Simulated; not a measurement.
# Mg on V(100): change of the work function

Wanted: Δφ(θ) for Mg/V(100), starting from the hollow site.

Method: plane-wave DFT, LDA, built-in PAW.

**1. The structure**

The cell holds 5 atoms: 5 V. Cell: a = 3.020 Å, b = 3.020 Å, c = 24.040 Å, α = 90.0°, β = 90.0°, γ = 90.0°. Vacuum lies along c.

**2. The clean slab**

The bare slab comes first, as the zero from which every change is counted. The two lowest layers are held at bulk places and the upper ones relax. The dipole correction removes the false field that a one-sided slab makes across the periodic vacuum, so each face gets a flat vacuum level of its own.

File input.yaml:

```yaml
crystal:
  lattice:
    - [3.02, 0.0, 0.0]
    - [0.0, 3.02, 0.0]
    - [0.0, 0.0, 24.04]
  atoms:
    - { symbol: V, position: [0.0, 0.0, 0.3743760399] }
    - { symbol: V, position: [0.5, 0.5, 0.43718802] }
    - { symbol: V, position: [0.0, 0.0, 0.5] }
    - { symbol: V, position: [0.5, 0.5, 0.56281198] }
    - { symbol: V, position: [0.0, 0.0, 0.6256239601] }
kpoints:
  mp_grid: { grid: [10, 10, 1] }
hamiltonian:
  xc: lda
scf:
  occupations: { method: fermi_dirac, width: 0.1 }
  convergence: { dr2_threshold: 1.0e-08 }
efield:
  axis: 3
  dipole_correction: true
  ramp_position: 0.97
  ramp_width: 0.06
relax:
  f_tol: 0.02
  max_steps: 60
  constraints: [{ sites: [0, 1] }]
output:
  write_potential: true
  write_density: true
  volumetric_format: npy
```

Launch:

```sh
$ dft run input.yaml --threads 4 --pin off --max-ram 12288MiB --backend cpu --events-out ev --progress --plain --runs-dir out
```

Numbers of over 12 decimals in the logs are rounded to 6 here.

Output:

```text
Engine: dft, aarch64-unknown-linux-gnu
Pseudopotentials: kind: paw
Pseudopotential: V, paw, valence charge 13, recommended cutoff 420 eV (normal), V.paw
Functional definition: SPW92
  exchange = slater_x
  correlation = pw_c
Crystal: 5 atoms, lattice volume = 219.254 Å³
Basis set: ecut = 420 eV, 4241 PW (Γ)
Bands: 39, of which v1, the nominal top of the filled ones, is band 33 counted from 1 (32 counted from 0)
Symmetry: 8 space group operations
k-points: 21 of 100
Non-local potential: V, projectors of the file, l = 0: 3, l = 1: 2, l = 2: 3, l = 3: 1
PAW form: soft (Blöchl's): semilocal exchange-correlation on the pseudo side does not see the compensation charge
PAW frozen core: V, regenerated for the run's functional, and the local potential with it (the file was generated under x = pbe(κ = 0.804, μ = 0.219515), c = pbe(β = 0.066725))
PAW one-centre angular grid: V, 590 points (default); XC on 64 Gauss nodes
Initial density: superposition of atomic densities (neutral atoms: chi_scale 0, normalization atom), corrected by the library's trained network
Initial wavefunctions: pseudopotential atomic-orbital guess
Functional: x = slater, c = lda
SCF iter   1: F=—  HF=-14298.400288 eV  |F-HF|=—  |Δ(HF+E_count)|=         —  Δρ=7.55e-3  dr2=9.99e-2  ethr=1.77e-3  p=0.000 e·Å  D=2.72e-13 V/Å  ΔV_dip=-0.00 eV  dr2_dipole=5.05e-7  V_vac-E_F(+/−)=4.17/4.17 eV  ⟨swp⟩=8.0  Hψ=3504  notcnv=0
efield: sawtooth ramp at fractional position 0.9700 (set: `efield.ramp_position`, or a place that a band, a saddle search or an elastic batch's reference lends), width 0.0600; the density the first Hamiltonian is built on has a dipole p = 0.000 e·Å; the dipole correction subtracts the counter field D = 2.72e-13 V/Å, which shifts the + side's vacuum level by -0.00 eV against the − side's; the planar-averaged density in the ramp window peaks in size at 2.6e-5 e/Å³
preconditioner: auto → LDOS  [metal: Δε(μ)=0.021 eV  Ē_g=2.384 eV  σ=0.100 eV  W_gap=0.05  n_scr=44 (ndim 8)  ℏωp=12.5 eV  f_vac=0.599  D(μ)=7.88/eV (n_scr^D=62)  β→1.0]
SCF iter   2: F=—  HF=-14298.395450 eV  |F-HF|=—  |Δ(HF+E_count)|=   4.84e-3  Δρ=5.22e-3  dr2=4.99e-2  ethr=1.54e-4  p=-0.000 e·Å  D=-2.42e-5 V/Å  ΔV_dip=0.00 eV  dr2_dipole=6.06e-7  V_vac-E_F(+/−)=4.06/4.06 eV  ⟨swp⟩=3.6  Hψ=2210  notcnv=0
SCF iter   3: F=—  HF=-14298.385126 eV  |F-HF|=—  |Δ(HF+E_count)|=   1.03e-2  Δρ=1.72e-3  dr2=8.14e-3  ethr=7.67e-5  p=-0.000 e·Å  D=-8.87e-6 V/Å  ΔV_dip=0.00 eV  dr2_dipole=6.01e-8  V_vac-E_F(+/−)=4.06/4.06 eV  ⟨swp⟩=3.0  Hψ=1662  notcnv=0
SCF iter   4: F=—  HF=-14298.384462 eV  |F-HF|=—  |Δ(HF+E_count)|=   6.64e-4  Δρ=3.87e-4  dr2=4.12e-4  ethr=1.25e-5  p=-0.000 e·Å  D=-5.02e-6 V/Å  ΔV_dip=0.00 eV  dr2_dipole=1.28e-9  V_vac-E_F(+/−)=4.06/4.06 eV  ⟨swp⟩=2.0  Hψ=1048  notcnv=0
SCF iter   5: F=—  HF=-14298.384459 eV  |F-HF|=—  |Δ(HF+E_count)|=   3.56e-6  Δρ=1.97e-4  dr2=1.05e-4  ethr=6.34e-7  p=-0.000 e·Å  D=-2.90e-6 V/Å  ΔV_dip=0.00 eV  dr2_dipole=7.37e-13  V_vac-E_F(+/−)=4.07/4.07 eV  ⟨swp⟩=2.6  Hψ=1191  notcnv=0
SCF iter   6: F=—  HF=-14298.384456 eV  |F-HF|=—  |Δ(HF+E_count)|=   2.99e-6  Δρ=8.77e-5  dr2=2.86e-5  ethr=1.61e-7  p=-0.000 e·Å  D=-1.81e-6 V/Å  ΔV_dip=0.00 eV  dr2_dipole=3.05e-11  V_vac-E_F(+/−)=4.07/4.07 eV  ⟨swp⟩=3.1  Hψ=1308  notcnv=0
SCF iter   7: F=—  HF=-14298.384471 eV  |F-HF|=—  |Δ(HF+E_count)|=   1.47e-5  Δρ=2.90e-5  dr2=3.29e-6  ethr=4.41e-8  p=-0.000 e·Å  D=-9.06e-7 V/Å  ΔV_dip=0.00 eV  dr2_dipole=3.44e-11  V_vac-E_F(+/−)=4.08/4.08 eV  ⟨swp⟩=2.0  Hψ=1026  notcnv=0
SCF iter   8: F=—  HF=-14298.384615 eV  |F-HF|=—  |Δ(HF+E_count)|=   1.45e-4  Δρ=7.85e-6  dr2=3.25e-7  ethr=5.06e-9  p=-0.000 e·Å  D=-3.83e-7 V/Å  ΔV_dip=0.00 eV  dr2_dipole=1.78e-13  V_vac-E_F(+/−)=4.08/4.08 eV  ⟨swp⟩=2.4  Hψ=1179  notcnv=0
SCF iter   9: F=—  HF=-14298.384616 eV  |F-HF|=—  |Δ(HF+E_count)|=   1.28e-7  Δρ=3.16e-6  dr2=4.92e-8  ethr=5.00e-10  p=-0.000 e·Å  D=-6.82e-8 V/Å  ΔV_dip=0.00 eV  dr2_dipole=3.24e-14  V_vac-E_F(+/−)=4.08/4.08 eV  ⟨swp⟩=2.4  Hψ=1178  notcnv=0
SCF iter  10: F=-14298.384616 eV  HF=-14298.384616 eV  |F-HF|=1.18e-9  |Δ(HF+E_count)|=   3.36e-9  Δρ=1.09e-6  dr2=2.79e-9  ethr=1.54e-11  p=-0.000 e·Å  D=-3.06e-8 V/Å  ΔV_dip=0.00 eV  dr2_dipole=1.12e-12  V_vac-E_F(+/−)=4.08/4.08 eV  ⟨swp⟩=10.2  Hψ=5558  notcnv=0
SCF 1 converged in 10 iterations: F = -14298.384616 eV  dr2 = 2.79e-9
  greatest PAW one-centre occupation: 1.000 electrons in one spin orbital (limit 2), on the V atom at site 3 (counted from 0), in its partial waves of l = 0
relax step   1: F+E_penalty+E_count = -14298.38461555 eV  Δ(F+E_penalty+E_count) = +0.000e0 eV  max|allowed force component| = 1.865e0 eV/Å  Δτ_max = 0.0000 Å  (10 SCF iters, accepted)
Initial density: handed on by an earlier stage of this run
Initial wavefunctions: those handed on with the density
SCF iter   1: F=—  HF=-14298.848806 eV  |F-HF|=—  |Δ(HF+E_count)|=         —  Δρ=2.39e-2  dr2=3.51e0  ethr=3.10e-3  p=-0.000 e·Å  D=-2.26e-7 V/Å  ΔV_dip=0.00 eV  dr2_dipole=1.67e-4  V_vac-E_F(+/−)=4.15/4.15 eV  ⟨swp⟩=4.0  Hψ=2033  notcnv=0
efield: sawtooth ramp at fractional position 0.9700 (set: `efield.ramp_position`, or a place that a band, a saddle search or an elastic batch's reference lends), width 0.0600; the density the first Hamiltonian is built on has a dipole p = -0.000 e·Å; the dipole correction subtracts the counter field D = -2.26e-7 V/Å, which shifts the + side's vacuum level by +0.00 eV against the − side's; the planar-averaged density in the ramp window peaks in size at 4.2e-6 e/Å³
preconditioner: auto → LDOS  [metal: Δε(μ)=0.050 eV  Ē_g=2.532 eV  σ=0.100 eV  W_gap=0.12  n_scr=44 (ndim 8)  ℏωp=12.5 eV  f_vac=0.607  D(μ)=6.39/eV (n_scr^D=44)  β→1.0]
SCF iter   2: F=—  HF=-14298.835391 eV  |F-HF|=—  |Δ(HF+E_count)|=   1.34e-2  Δρ=2.58e-2  dr2=4.26e0  ethr=3.10e-3  p=0.027 e·Å  D=2.23e-2 V/Å  ΔV_dip=-0.54 eV  dr2_dipole=6.04e-1  V_vac-E_F(+/−)=3.57/4.11 eV  ⟨swp⟩=2.5  Hψ=1367  notcnv=0
SCF iter   3: F=—  HF=-14298.673116 eV  |F-HF|=—  |Δ(HF+E_count)|=   1.62e-1  Δρ=2.44e-3  dr2=5.04e-2  ethr=3.10e-3  p=0.010 e·Å  D=8.37e-3 V/Å  ΔV_dip=-0.20 eV  dr2_dipole=1.79e-2  V_vac-E_F(+/−)=3.90/4.10 eV  ⟨swp⟩=2.0  Hψ=1116  notcnv=0
SCF iter   4: F=—  HF=-14298.671445 eV  |F-HF|=—  |Δ(HF+E_count)|=   1.67e-3  Δρ=2.08e-3  dr2=2.57e-2  ethr=7.75e-5  p=0.007 e·Å  D=5.66e-3 V/Å  ΔV_dip=-0.14 eV  dr2_dipole=7.05e-3  V_vac-E_F(+/−)=3.96/4.09 eV  ⟨swp⟩=2.2  Hψ=1225  notcnv=0
[...]
SCF iter  10: F=—  HF=-14298.802124 eV  |F-HF|=—  |Δ(HF+E_count)|=   1.46e-4  Δρ=2.91e-6  dr2=6.38e-8  ethr=3.84e-9  p=0.005 e·Å  D=3.86e-3 V/Å  ΔV_dip=-0.09 eV  dr2_dipole=7.83e-9  V_vac-E_F(+/−)=3.98/4.07 eV  ⟨swp⟩=2.0  Hψ=1060  notcnv=0
SCF iter  11: F=-14298.802124 eV  HF=-14298.802124 eV  |F-HF|=5.17e-9  |Δ(HF+E_count)|=   1.23e-8  Δρ=6.11e-7  dr2=1.02e-9  ethr=1.54e-11  p=0.005 e·Å  D=3.84e-3 V/Å  ΔV_dip=-0.09 eV  dr2_dipole=2.42e-10  V_vac-E_F(+/−)=3.98/4.07 eV  ⟨swp⟩=10.3  Hψ=5750  notcnv=0
SCF 3 converged in 11 iterations: F = -14298.802124 eV  dr2 = 1.02e-9
relax step   3: F+E_penalty+E_count = -14298.80212390 eV  Δ(F+E_penalty+E_count) = -1.319e-1 eV  max|allowed force component| = 2.074e-1 eV/Å  Δτ_max = 0.1946 Å  (11 SCF iters, accepted)
[...]
relax step   4: F+E_penalty+E_count = -14298.81873084 eV  Δ(F+E_penalty+E_count) = -1.661e-2 eV  max|allowed force component| = 2.625e-1 eV/Å  Δτ_max = 0.1239 Å  (11 SCF iters, accepted)
iter 1 solved again at ethr=1.98e-3 eV; its pass at ethr=3.10e-3 eV (dr2=1.29e0 eV) is discarded
SCF iter   1: F=—  HF=-14298.851213 eV  |F-HF|=—  |Δ(HF+E_count)|=         —  Δρ=9.65e-3  dr2=1.31e0  ethr=1.98e-3  p=0.004 e·Å  D=3.17e-3 V/Å  ΔV_dip=-0.08 eV  dr2_dipole=2.24e-1  V_vac-E_F(+/−)=3.99/4.07 eV  ⟨swp⟩=1.0  Hψ=2594  notcnv=0
efield: sawtooth ramp at fractional position 0.9700 (set: `efield.ramp_position`, or a place that a band, a saddle search or an elastic batch's reference lends), width 0.0600; the density the first Hamiltonian is built on has a dipole p = 0.004 e·Å; the dipole correction subtracts the counter field D = 3.17e-3 V/Å, which shifts the + side's vacuum level by -0.08 eV against the − side's; the planar-averaged density in the ramp window peaks in size at 2.2e-6 e/Å³
preconditioner: auto → LDOS  [metal: Δε(μ)=0.020 eV  Ē_g=2.545 eV  σ=0.100 eV  W_gap=0.05  n_scr=44 (ndim 8)  ℏωp=12.5 eV  f_vac=0.616  D(μ)=6.54/eV (n_scr^D=44)  β→1.0]
SCF iter   2: F=—  HF=-14298.837975 eV  |F-HF|=—  |Δ(HF+E_count)|=   1.32e-2  Δρ=7.13e-3  dr2=4.20e-1  ethr=1.98e-3  p=-0.000 e·Å  D=-2.45e-4 V/Å  ΔV_dip=0.01 eV  dr2_dipole=7.76e-3  V_vac-E_F(+/−)=4.08/4.08 eV  ⟨swp⟩=2.0  Hψ=964  notcnv=0
SCF iter   3: F=—  HF=-14298.824763 eV  |F-HF|=—  |Δ(HF+E_count)|=   1.32e-2  Δρ=9.61e-4  dr2=6.66e-3  ethr=6.46e-4  p=0.002 e·Å  D=1.88e-3 V/Å  ΔV_dip=-0.05 eV  dr2_dipole=1.59e-3  V_vac-E_F(+/−)=4.02/4.07 eV  ⟨swp⟩=2.0  Hψ=1081  notcnv=0
SCF iter   4: F=—  HF=-14298.823746 eV  |F-HF|=—  |Δ(HF+E_count)|=   1.02e-3  Δρ=5.05e-4  dr2=1.27e-3  ethr=1.03e-5  p=0.003 e·Å  D=2.30e-3 V/Å  ΔV_dip=-0.06 eV  dr2_dipole=2.63e-5  V_vac-E_F(+/−)=4.01/4.07 eV  ⟨swp⟩=2.6  Hψ=1118  notcnv=0
SCF iter   5: F=—  HF=-14298.823696 eV  |F-HF|=—  |Δ(HF+E_count)|=   5.00e-5  Δρ=8.48e-5  dr2=6.93e-5  ethr=1.96e-6  p=0.003 e·Å  D=2.68e-3 V/Å  ΔV_dip=-0.06 eV  dr2_dipole=3.32e-7  V_vac-E_F(+/−)=4.00/4.07 eV  ⟨swp⟩=2.0  Hψ=1095  notcnv=0
SCF iter   6: F=—  HF=-14298.823710 eV  |F-HF|=—  |Δ(HF+E_count)|=   1.33e-5  Δρ=5.57e-5  dr2=1.35e-5  ethr=1.07e-7  p=0.004 e·Å  D=2.94e-3 V/Å  ΔV_dip=-0.07 eV  dr2_dipole=3.68e-7  V_vac-E_F(+/−)=4.00/4.07 eV  ⟨swp⟩=2.0  Hψ=1101  notcnv=0
SCF iter   7: F=—  HF=-14298.823710 eV  |F-HF|=—  |Δ(HF+E_count)|=   4.30e-7  Δρ=1.28e-5  dr2=9.58e-7  ethr=2.08e-8  p=0.004 e·Å  D=3.10e-3 V/Å  ΔV_dip=-0.07 eV  dr2_dipole=2.17e-7  V_vac-E_F(+/−)=3.99/4.07 eV  ⟨swp⟩=2.0  Hψ=1071  notcnv=0
SCF iter   8: F=—  HF=-14298.823842 eV  |F-HF|=—  |Δ(HF+E_count)|=   1.33e-4  Δρ=3.45e-6  dr2=4.19e-8  ethr=1.47e-9  p=0.004 e·Å  D=3.15e-3 V/Å  ΔV_dip=-0.08 eV  dr2_dipole=1.00e-8  V_vac-E_F(+/−)=3.99/4.07 eV  ⟨swp⟩=2.1  Hψ=1155  notcnv=0
SCF iter   9: F=—  HF=-14298.823843 eV  |F-HF|=—  |Δ(HF+E_count)|=   2.22e-7  Δρ=2.04e-6  dr2=1.23e-8  ethr=1.54e-11  p=0.004 e·Å  D=3.18e-3 V/Å  ΔV_dip=-0.08 eV  dr2_dipole=9.40e-11  V_vac-E_F(+/−)=3.99/4.07 eV  ⟨swp⟩=10.4  Hψ=5707  notcnv=0
SCF iter  10: F=-14298.823843 eV  HF=-14298.823843 eV  |F-HF|=6.42e-9  |Δ(HF+E_count)|=   2.58e-8  Δρ=7.07e-7  dr2=2.25e-9  ethr=1.54e-11  p=0.004 e·Å  D=3.18e-3 V/Å  ΔV_dip=-0.08 eV  dr2_dipole=5.65e-12  V_vac-E_F(+/−)=3.99/4.07 eV  ⟨swp⟩=8.8  Hψ=4570  notcnv=0
SCF 5 converged in 10 iterations: F = -14298.823843 eV  dr2 = 2.25e-9
relax step   5: F+E_penalty+E_count = -14298.82384275 eV  Δ(F+E_penalty+E_count) = -5.112e-3 eV  max|allowed force component| = 1.680e-2 eV/Å  Δτ_max = 0.0410 Å  (10 SCF iters, accepted)
NSCF: frozen V_eff on 21 k-points
the band table was solved once a step of the walk had ended and its energy, with any forces and stress, was formed, with the checks that follow a solve (3746 applications of the Hamiltonian). They found nothing against the state; the energy, forces and stress were not computed again (output.eigenvalues in the input reference)
WARN: The output density's exchange-correlation potential varies sharply where the density is thin. Do not read a vacuum level from v_tot or v_xc, or from such a field of the output density. On a cell that repeats whose density bears no net charge and no dipole along the vacuum's axis use v_es (v_loc + v_h of the components); under efield.dipole_correction with no amplitude use v_es + v_field, which holds any externa [...]
SCF converged after 10 iterations
Free energy (F): -14298.823843 eV
Harris-Foulkes:  -14298.823843 eV  (|F-HF|=6.42e-9)
Internal energy: -14298.607520 eV  (E = F + TS)
E sigma→0 (E₀):  -14298.715682 eV
Entropy (-TS):   -0.216322 eV (-43.264 meV/atom)
Fermi energy:    2.367727 eV
Dipole field:    D = 0.003180 V/Å  (p = 0.003854 e·Å, saw-weighted, corrected)
Work function:   Φ+ = 3.9924 eV   Φ− = 4.0688 eV
Levels:          The Fermi level and band energies are counted from a zero that moves with the ramp; work functions are not
--- Per-component energies (eV) ---
  E_band       = -1639.327581
  E_kinetic    = 1676.967964
  E_local      = -89448.135123  (includes V_loc(G=0)·N_el)
  E_nonlocal   = -198.924030
  E_hartree    = 44072.861419
  E_xc         = -642.537863
  E_vxc        = -818.999798  (∫ρ·V_xc dr)
  E_paw        = -5309.893310  (= ΣΔE_a)
  E_vpaw       = -996.000637  (= ΣTr[D̂ρ^β])
  E_aug_tail   = 0.001250  (compensation charges beyond the density's cutoff)
  E_efield     = 0.000006  (sawtooth field / dipole correction)
  E_vefield    = 0.032443  (∫n·V_field dr)
  E_ewald      = 35549.321417
  E_core_change = 1.730749  (= ΣΔE_core)
  E_smearing   = -0.216322  (= −TS)
  E_closure    = -0.000000  (closes the sum)
  Σ components = -14298.823843   (vs F -14298.823843, Δ=0.00e0)
--- Forces (eV/Å), atoms counted from 1 ---
  atom   1  V      0.00000000    -0.00000000     1.77006425
  atom   2  V     -0.00000000    -0.00000000    -1.77640668
  atom   3  V     -0.00000000    -0.00000000    -0.00542625
  atom   4  V     -0.00000000    -0.00000000    -0.00497268
  atom   5  V      0.00000000    -0.00000000     0.01680010
  max |Σ_I F_I| component: 5.87e-5 eV/Å
--- Band table (eV; the first three rows and the last of 21) ---
  k-point 0: bands = [... 29 lower, 2.3918, 2.5178, 2.6175, 2.6175, 2.7730, 2.7730, 2.9411, 3.0079, ... 2 higher]
  k-point 1: bands = [... 29 lower, 2.2163, 2.2999, 2.4122, 2.6455, 2.7287, 2.8267, 2.9112, 3.1757, ... 2 higher]
  k-point 2: bands = [... 29 lower, 1.8788, 1.9548, 2.2706, 2.3758, 2.7197, 2.8463, 3.1594, 3.4343, ... 2 higher]
  k-point 20: bands = [... 29 lower, 1.5926, 1.5926, 2.0833, 2.0833, 3.8027, 3.9236, 4.0724, 4.0724, ... 2 higher]
--- Relaxed structure (5 steps of the walk, 5 accepted, 0 SCFs on fresh bases) ---
  F+E_penalty+E_count = -14298.82384275 eV   max|allowed force component| = 1.680e-2 eV/Å
  atoms:
    - { symbol: V, position: [0.0, 0.0, 0.3743760399] }
    - { symbol: V, position: [0.500000, 0.500000, 0.437188] }
    - { symbol: V, position: [-8.786388474442343e-18, 0.0, 0.494319] }
    - { symbol: V, position: [0.500000, 0.500000, 0.556185] }
    - { symbol: V, position: [-3.142760872890399e-17, 0.0, 0.605303] }
```

The job ended after 20 s (4 threads of Arm Neoverse V2, shared host; peak memory 0.56 GiB).

This run has no spin polarisation, although V can carry a moment.

Step by step:

| step | energy less that of the first step (eV) | largest force component (eV/Å) |
| --- | --- | --- |
| 1 | 0.0000 | 1.8650 |
| 2 | -0.2856 | 1.0967 |
| 3 | -0.4175 | 0.2074 |
| 4 | -0.4341 | 0.2625 |
| 5 | -0.4392 | 0.0168 |

Forces are held to the 8 operations that the run works with; a distortion that breaks them can't arise in this run.

The atoms that moved most (Å):

| atom | dx | dy | dz | length |
| --- | --- | --- | --- | --- |
| V5 | 0.000 | 0.000 | -0.489 | 0.489 |
| V4 | 0.000 | 0.000 | -0.159 | 0.159 |
| V3 | 0.000 | 0.000 | -0.137 | 0.137 |

The relaxed structure:

```cif
data_structure
_symmetry_space_group_name_H-M 'P 1'
_symmetry_Int_Tables_number 1
_cell_length_a 3.0200
_cell_length_b 3.0200
_cell_length_c 24.0400
_cell_angle_alpha 90.000
_cell_angle_beta 90.000
_cell_angle_gamma 90.000
_cell_volume 219.25
loop_
_atom_site_label
_atom_site_type_symbol
_atom_site_fract_x
_atom_site_fract_y
_atom_site_fract_z
_atom_site_occupancy
V1 V 0.00000 0.00000 0.37438 1
V2 V 0.50000 0.50000 0.43719 1
V3 V 0.00000 0.00000 0.49432 1
V4 V 0.50000 0.50000 0.55618 1
V5 V 0.00000 0.00000 0.60530 1
```

Numbers from this step:

| Item | Value |
| --- | --- |
| energy at zero smearing | -14298.7157 eV |
| work function, upper face | 3.992 eV |
| work function, lower face | 4.069 eV |
| dipole along the normal | 0.003854 e·Å |
| step between the vacuum levels | -0.07646 eV |

Running mean over 1.51 Å of the planar mean; the ramp of the sawtooth is left out. Electron's electrostatic potential energy less the Fermi level against z:

| z (Å) | electron's electrostatic potential energy less the Fermi level (eV) |
| --- | --- |
| 3.0 | 4.07 |
| 3.5 | 4.07 |
| 4.0 | 4.07 |
| 4.5 | 4.07 |
| 5.0 | 4.06 |
| 5.5 | 4.04 |
| 6.0 | 3.99 |
| 6.5 | 3.83 |
| 7.0 | 3.40 |
| 7.5 | 2.12 |
| 8.0 | -1.00 |
| 8.5 | -4.69 |
| 9.0 | -7.19 |
| 9.5 | -7.66 |
| 10.0 | -7.66 |
| 10.5 | -8.05 |
| 11.0 | -8.55 |
| 11.5 | -8.57 |
| 12.0 | -8.11 |
| 12.5 | -7.85 |
| 13.0 | -8.17 |
| 13.5 | -9.45 |
| 14.0 | -9.93 |
| 14.5 | -8.86 |
| 15.0 | -5.23 |
| 15.5 | -1.27 |
| 16.0 | 1.99 |
| 16.5 | 3.34 |
| 17.0 | 3.77 |
| 17.5 | 3.92 |
| 18.0 | 3.97 |
| 18.5 | 3.98 |
| 19.0 | 3.99 |
| 19.5 | 3.99 |
| 20.0 | 3.99 |
| 20.5 | 3.99 |
| 21.0 | 3.99 |

The relaxation took 5 steps and lowered the energy by 0.44 eV; the largest force on the free atoms ends at 0.017 eV/Å.

The work function of the upper face is 3.99 eV.

[end of part 1 of 5]

[Logs are printed without paths, hosts, clocks, repeated set-up lines and the standing remarks that a program may print on its own settings, such as how far it seeks lower states.]

[Hosts, paths, dates, database ids (printed as entryN), source tags and the programs' standing remarks are cut or masked in the printed files.]

[Maps of the electrostatic potential energy from the program leave out the sawtooth potential of an applied field or a dipole correction, so their vacuum need not be flat; planar profiles and work functions include it.]
